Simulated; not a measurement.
# A low-energy model for KCrF3 (P4/mmm): bands, U and J

Wanted: the parameters of a Hubbard-Kanamori model for KCrF3 (P4/mmm).

Method: non-magnetic LDA, then constrained RPA, plane waves, PAW.

### 1. The starting structure

Symmetry: P4/mmm, No. 123, tetragonal system. Conventional cell: a = 4.094 Å, b = 4.094 Å, c = 4.601 Å, α = 90.00°, β = 90.00°, γ = 90.00°. Nearest to K lie 12 F at 2.89 to 3.08 Å. Nearest to Cr lie 6 F at 2.05 to 2.30 Å. F has 2 Cr at 2.30 Å and 4 K at 2.89 Å nearest. F has 2 Cr at 2.05 Å and 4 K at 3.08 Å nearest. Farther neighbours and most contacts between anions are not listed.

The cell and positions are those that the Materials Project relaxed with its own functionals (PBE, PBE+U or r2SCAN), kept fixed. The default PAW set here is soft_2. Its files were made with PBE.

### 2. LDA bands and orbital weights

This step: DFT, LDA, plane waves, PAW.

input.yaml reads:

```yaml
crystal:
  lattice:
    - [-4.09361, 0.0, 0.0]
    - [0.0, -4.09361, 0.0]
    - [0.0, 0.0, 4.600637]
  atoms:
    - { symbol: K, position: [0.5, 0.5, 0.5] }
    - { symbol: Cr, position: [0.0, 0.0, 0.0] }
    - { symbol: F, position: [0.0, 0.0, 0.5] }
    - { symbol: F, position: [0.0, 0.5, 0.0] }
    - { symbol: F, position: [0.5, 0.0, 0.0] }
kpoints:
  mp_grid: { grid: [8, 8, 8] }
  band_path:
    path:
      - [[0.0, 0.0, 0.0], [0.0, 0.5, 0.0], [0.5, 0.5, 0.0], [0.0, 0.0, 0.0], [0.0, 0.0, 0.5], [0.0, 0.5, 0.5], [0.5, 0.5, 0.5], [0.0, 0.0, 0.5]]
      - [[0.0, 0.5, 0.0], [0.0, 0.5, 0.5]]
      - [[0.5, 0.5, 0.0], [0.5, 0.5, 0.5]]
    npoints: 10
hamiltonian:
  xc: lda
scf:
  occupations: { method: gaussian, width: 0.08 }
  n_extra_bands: 19
  max_iter: 150
output:
  eigenvalues: true
  forces: true
  stress: true
  fatbands: true
  write_density: true
  write_potential: true
  elf: true
  volumetric_format: npy
```

Run with:

```
> dft run input.yaml --threads 4 --pin off --max-ram 9216MiB --backend cpu --events-out ev --progress --plain --runs-dir out
```

Numbers of over 12 decimals in the logs are rounded to 6 here.

The program printed:

```text
scf.n_extra_bands = 19 over 22 filled bands (N_el = 44.0): the run solves 41 bands
Engine: dft, aarch64-unknown-linux-gnu
Pseudopotentials: kind: paw
Pseudopotential: K, paw, valence charge 9, recommended cutoff 420 eV (normal), K.paw
Pseudopotential: Cr, paw, valence charge 14, recommended cutoff 420 eV (normal), Cr.paw
Pseudopotential: F, paw, valence charge 7, recommended cutoff 420 eV (normal), F.paw
Functional definition: SPW92
  exchange = slater_x
  correlation = pw_c
Crystal: 5 atoms, lattice volume = 77.096 Å³
Basis set: ecut = 420 eV, 1511 PW (Γ)
Bands: 41, of which v1, the nominal top of the filled ones, is band 22 counted from 1 (21 counted from 0)
Symmetry: 16 space group operations
Space group: P4/mmm (ITA 123), of the structure as read, at distance tolerance 4.3e-5 Å
k-points: 75 of 512
Non-local potential: K, projectors of the file, l = 0: 3, l = 1: 2, l = 2: 2
Non-local potential: Cr, projectors of the file, l = 0: 3, l = 1: 2, l = 2: 3, l = 3: 1
Non-local potential: F, projectors of the file, l = 0: 2, l = 1: 2, l = 2: 1
PAW form: soft (Blöchl's): semilocal exchange-correlation on the pseudo side does not see the compensation charge
PAW frozen core: K, regenerated for the run's functional, and the local potential with it (the file was generated under x = pbe(κ = 0.804, μ = 0.219515), c = pbe(β = 0.066725))
PAW frozen core: Cr, regenerated for the run's functional, and the local potential with it (the file was generated under x = pbe(κ = 0.804, μ = 0.219515), c = pbe(β = 0.066725))
PAW frozen core: F, regenerated for the run's functional, and the local potential with it (the file was generated under x = pbe(κ = 0.804, μ = 0.219515), c = pbe(β = 0.066725))
PAW one-centre angular grid: K, 110 points (default); XC on 64 Gauss nodes
PAW one-centre angular grid: Cr, 590 points (default); XC on 64 Gauss nodes
PAW one-centre angular grid: F, 110 points (default); XC on 64 Gauss nodes
Initial density: superposition of atomic densities (neutral atoms: chi_scale 0, normalization atom), corrected by the library's trained network
Initial wavefunctions: pseudopotential atomic-orbital guess
Functional: x = slater, c = lda
SCF iter   1: F=—  HF=-7201.899499 eV  |F-HF|=—  |Δ(HF+E_count)|=         —  Δρ=2.24e-2  dr2=2.46e-1  ethr=1.77e-3  ⟨swp⟩=5.2  Hψ=12690  notcnv=0  defer=450
preconditioner: auto → LDOS  [metal: Δε(μ)=0.003 eV  Ē_g=18.388 eV  σ=0.080 eV  W_gap=0.02  n_scr=18 (ndim 8)  ℏωp=24.7 eV  f_vac=0.085  D(μ)=10.66/eV (n_scr^D=154)  β→1.0]
SCF iter   2: F=—  HF=-7201.855113 eV  |F-HF|=—  |Δ(HF+E_count)|=   4.44e-2  Δρ=1.48e-2  dr2=7.80e-2  ethr=5.59e-4  ⟨swp⟩=2.0  Hψ=5597  notcnv=0  defer=778
SCF iter   3: F=—  HF=-7201.832516 eV  |F-HF|=—  |Δ(HF+E_count)|=   2.26e-2  Δρ=4.88e-3  dr2=1.24e-2  ethr=1.77e-4  ⟨swp⟩=2.0  Hψ=4530  notcnv=0  defer=778
SCF iter   4: F=—  HF=-7201.832500 eV  |F-HF|=—  |Δ(HF+E_count)|=   1.51e-5  Δρ=5.73e-3  dr2=1.06e-2  ethr=2.82e-5  ⟨swp⟩=1.6  Hψ=2343  notcnv=0  defer=778
SCF iter   5: F=—  HF=-7201.830515 eV  |F-HF|=—  |Δ(HF+E_count)|=   1.99e-3  Δρ=2.63e-3  dr2=3.28e-3  ethr=2.42e-5  ⟨swp⟩=1.0  Hψ=2297  notcnv=0  defer=778
SCF iter   6: F=—  HF=-7201.829900 eV  |F-HF|=—  |Δ(HF+E_count)|=   6.15e-4  Δρ=1.07e-3  dr2=9.01e-4  ethr=7.45e-6  ⟨swp⟩=1.2  Hψ=2309  notcnv=0  defer=778
SCF iter   7: F=—  HF=-7201.829713 eV  |F-HF|=—  |Δ(HF+E_count)|=   1.87e-4  Δρ=4.64e-4  dr2=1.81e-4  ethr=2.05e-6  ⟨swp⟩=1.8  Hψ=2451  notcnv=0  defer=778
SCF iter   8: F=—  HF=-7201.829672 eV  |F-HF|=—  |Δ(HF+E_count)|=   4.11e-5  Δρ=1.29e-4  dr2=1.50e-5  ethr=4.12e-7  ⟨swp⟩=2.2  Hψ=3290  notcnv=0  defer=777
SCF iter   9: F=—  HF=-7201.829659 eV  |F-HF|=—  |Δ(HF+E_count)|=   1.27e-5  Δρ=3.17e-5  dr2=6.92e-7  ethr=3.40e-8  ⟨swp⟩=1.9  Hψ=3647  notcnv=0  defer=776
SCF iter  10: F=-7201.829659 eV  HF=-7201.829659 eV  |F-HF|=3.11e-8  |Δ(HF+E_count)|=   6.46e-8  Δρ=8.73e-6  dr2=4.25e-8  ethr=2.27e-10  ⟨swp⟩=13.1  Hψ=22033  notcnv=0
SCF 1 converged in 10 iterations: F = -7201.829659 eV  dr2 = 4.25e-8
  greatest PAW one-centre occupation: 1.000 electrons in one spin orbital (limit 2), on the Cr atom at site 1 (counted from 0), in its partial waves of l = 0
NSCF: frozen V_eff on 93 k-points
SCF converged after 10 iterations
Free energy (F): -7201.829659 eV
Harris-Foulkes:  -7201.829659 eV  (|F-HF|=3.11e-8)
Internal energy: -7201.794726 eV  (E = F + TS)
E sigma→0 (E₀):  -7201.812192 eV
Entropy (-TS):   -0.034933 eV (-6.987 meV/atom)
Fermi energy:    6.975970 eV
--- Per-component energies (eV) ---
  E_band       = -510.173585
  E_kinetic    = 1204.065381
  E_local      = -4399.416424  (includes V_loc(G=0)·N_el)
  E_nonlocal   = 329.235270
  E_hartree    = 1732.302456
  E_xc         = -500.341633
  E_vxc        = -637.368072  (∫ρ·V_xc dr)
  E_paw        = -2446.177981  (= ΣΔE_a)
  E_vpaw       = -471.295494  (= ΣTr[D̂ρ^β])
  E_aug_tail   = 0.006127  (compensation charges beyond the density's cutoff)
  E_ewald      = -3122.430302
  E_core_change = 0.962380  (= ΣΔE_core)
  E_smearing   = -0.034933  (= −TS)
  E_closure    = -0.000000  (closes the sum)
  Σ components = -7201.829659   (vs F -7201.829659, Δ=0.00e0)
--- Forces (eV/Å), atoms counted from 1 ---
  atom   1  K     -0.00000000     0.00000000     0.00000000
  atom   2  Cr     0.00000000     0.00000000     0.00000000
  atom   3  F      0.00000000    -0.00000000     0.00000000
  atom   4  F     -0.00000000    -0.00000000     0.00000000
  atom   5  F      0.00000000     0.00000000     0.00000000
  max |Σ_I F_I| component: 1.44e-29 eV/Å
--- Stress (GPa, compression-positive) ---
      -14.351696       0.000000       0.000000
        0.000000     -14.351696       0.000000
        0.000000       0.000000     -14.891107
  P = ⅓ Tr σ = -14.5315 GPa (-145.315 kbar)
--- Band table (eV; the first three rows and the last of 75) ---
  k-point 0: bands = [... 18 lower, 1.5182, 1.5182, 6.3297, 6.4074, 6.4074, 6.7664, 7.1187, 7.9505, ... 15 higher]
  k-point 1: bands = [... 18 lower, 1.4906, 1.4906, 6.3326, 6.4531, 6.4531, 6.9525, 7.1201, 8.0931, ... 15 higher]
  k-point 2: bands = [... 18 lower, 1.4246, 1.4246, 6.3395, 6.5630, 6.5630, 7.1231, 7.3211, 8.5644, ... 15 higher]
  k-point 74: bands = [... 18 lower, 1.6649, 1.6649, 7.2429, 7.2429, 7.3678, 8.3164, 9.1687, 11.4305, ... 15 higher]
```

Run time: 6 s. Hardware: 4 threads of Arm Neoverse V2, shared host; peak memory 0.51 GiB; 23 s of CPU time.

Numbers from this step:

| Item | Value |
| --- | --- |
| pressure | -14.53 GPa |

Electronic bands along the path, in eV, zero at the Fermi level:

| point | band 19 | band 20 | band 21 | band 22 | band 23 | band 24 | band 25 | band 26 |
| --- | --- | --- | --- | --- | --- | --- | --- | --- |
| Γ | -5.46 | -5.46 | -0.65 | -0.57 | -0.57 | -0.21 | 0.14 | 0.97 |
| halfway | -5.67 | -5.52 | -0.54 | -0.34 | -0.24 | -0.11 | 0.53 | 1.98 |
| X | -5.82 | -5.58 | -0.51 | -0.06 | -0.03 | 0.08 | 0.84 | 3.62 |
| halfway | -5.70 | -5.63 | -0.21 | 0.05 | 0.08 | 0.17 | 1.55 | 4.26 |
| M | -5.64 | -5.57 | 0.08 | 0.08 | 0.10 | 0.39 | 2.19 | 5.15 |
| halfway | -5.73 | -5.56 | -0.23 | -0.23 | -0.09 | -0.01 | 1.13 | 2.67 |
| Γ | -5.46 | -5.46 | -0.65 | -0.57 | -0.57 | -0.21 | 0.14 | 0.97 |
| halfway | -5.55 | -5.55 | -0.64 | -0.41 | -0.41 | 0.15 | 0.35 | 1.59 |
| Z | -5.64 | -5.64 | -0.63 | -0.26 | -0.26 | 0.15 | 0.70 | 3.21 |
| halfway | -5.72 | -5.47 | -0.33 | -0.25 | -0.01 | 0.40 | 1.10 | 3.88 |
| R | -5.79 | -5.39 | -0.25 | -0.03 | 0.25 | 0.46 | 1.52 | 4.63 |
| halfway | -5.50 | -5.35 | 0.00 | 0.17 | 0.26 | 1.10 | 1.69 | 4.56 |
| A | -5.31 | -5.31 | 0.27 | 0.27 | 0.39 | 1.34 | 2.19 | 4.45 |
| halfway | -5.56 | -5.41 | -0.09 | -0.02 | 0.01 | 1.10 | 1.12 | 4.11 |
| Z | -5.64 | -5.64 | -0.63 | -0.26 | -0.26 | 0.15 | 0.70 | 3.21 |
| jump to X | -5.82 | -5.58 | -0.51 | -0.06 | -0.03 | 0.08 | 0.84 | 3.62 |
| halfway | -5.69 | -5.57 | -0.38 | -0.03 | 0.16 | 0.31 | 1.09 | 4.14 |
| R | -5.79 | -5.39 | -0.25 | -0.03 | 0.25 | 0.46 | 1.52 | 4.63 |
| jump to M | -5.64 | -5.57 | 0.08 | 0.08 | 0.10 | 0.39 | 2.19 | 5.15 |
| halfway | -5.46 | -5.46 | 0.17 | 0.17 | 0.39 | 0.70 | 2.19 | 4.88 |
| A | -5.31 | -5.31 | 0.27 | 0.27 | 0.39 | 1.34 | 2.19 | 4.45 |

Of the projections kept (Cr 3d, F 2p), the largest for each band there; the rest of the weight can lie on other orbitals:

| point | band 19 | band 20 | band 21 | band 22 | band 23 | band 24 | band 25 | band 26 |
| --- | --- | --- | --- | --- | --- | --- | --- | --- |
| Γ | F 2p 0.99 | F 2p 0.99 | Cr 3d 1.00 | Cr 3d 1.00 | Cr 3d 1.00 | Cr 3d 0.79 | Cr 3d 0.91 | Cr 3d 0.15 |
| X | F 2p 0.96 | F 2p 0.99 | Cr 3d 1.00 | Cr 3d 0.91 | Cr 3d 0.91 | Cr 3d 0.91 | Cr 3d 0.79 | F 2p 0.10 |
| M | F 2p 0.98 | F 2p 1.00 | Cr 3d 0.91 | Cr 3d 0.91 | Cr 3d 0.88 | Cr 3d 0.84 | Cr 3d 0.77 | F 2p 0.08 |
| Γ | F 2p 0.99 | F 2p 0.99 | Cr 3d 1.00 | Cr 3d 1.00 | Cr 3d 1.00 | Cr 3d 0.79 | Cr 3d 0.91 | Cr 3d 0.15 |
| Z | F 2p 0.94 | F 2p 0.94 | Cr 3d 1.00 | Cr 3d 0.95 | Cr 3d 0.95 | Cr 3d 0.92 | Cr 3d 0.86 | F 2p 0.09 |
| R | F 2p 0.94 | F 2p 0.99 | Cr 3d 0.95 | Cr 3d 0.91 | Cr 3d 0.87 | Cr 3d 0.89 | Cr 3d 0.77 | F 2p 0.10 |

Electrostatic potential energy in the ac plane at fractional y = 0.000, with atoms of Cr and F within 0.2 Å of it. With pseudopotentials it is smooth inside the atoms' cores, unlike the true potential.

Ten even steps from '0' (-40 eV) to '9' (10 eV), each cell a mean:
```
11368400168511
12589844688742
56899999999876
88999999999998
89999999999999
25999999999974
01799999999940
00699999999930
13899999999962
78999999999997
99999999999999
77899999999987
23689976899853
11378511278621
10268300058510
```
Columns run along a (4.1 Å; values clipped at the 3rd and 97th percentile), rows up along c (4.6 Å). Atoms in or near the plane, at fractional coordinates: Cr at (0.00, 0.00), F at (0.00, 0.50), F at (0.50, 0.00).

Valence density in the ac plane at fractional y = 0.000, with atoms of Cr and F within 0.2 Å of it. It is the smooth field of the valence electrons, not physical close to the nuclei.

Values in e/Å³, 15 rows by 14 columns, each cell a mean:
```
15  9  2  0  1  2  7  9  5  2  0  1  4 11
 5  3  1  0  0  1  2  3  2  1  0  0  2  4
 1  0  0  0  0  0  0  1  0  0  0  0  0  1
 0  0  0  0  0  0  0  0  0  0  0  0  0  0
 1  0  0  0  0  0  0  0  0  0  0  0  0  1
 4  2  1  0  0  0  0  0  0  0  0  0  1  3
10  6  1  0  0  0  0  0  0  0  0  0  3  7
12  7  2  0  0  0  0  0  0  0  0  1  3  9
 5  3  1  0  0  0  0  0  0  0  0  0  2  4
 1  1  0  0  0  0  0  0  0  0  0  0  1  1
 0  0  0  0  0  0  0  0  0  0  0  0  0  0
 0  0  0  0  0  0  0  0  0  0  0  0  0  0
 2  2  1  0  0  1  1  1  1  0  0  0  1  2
11  7  2  0  1  2  5  7  4  1  0  1  3  8
20 12  2  1  1  3 10 12  7  2  1  1  5 15
```
Columns run along a (4.1 Å), rows up along c (4.6 Å). Atoms in or near the plane, at fractional coordinates: Cr at (0.00, 0.00), F at (0.00, 0.50), F at (0.50, 0.00).

[end of part 1 of 2]

[Paths, hosts, dates, memory and timing lines, banners, echoed tables and standing remarks are left out of the program output.]

[Logs are printed without paths, hosts, clocks, repeated set-up lines and the standing remarks that a program may print on its own settings, such as how far it seeks lower states.]

[Runs of the session that timed out or met a known fault of the program may be left out.]

[Hosts, paths, dates, database ids (printed as entryN), source tags and the programs' standing remarks are cut or masked in the printed files.]
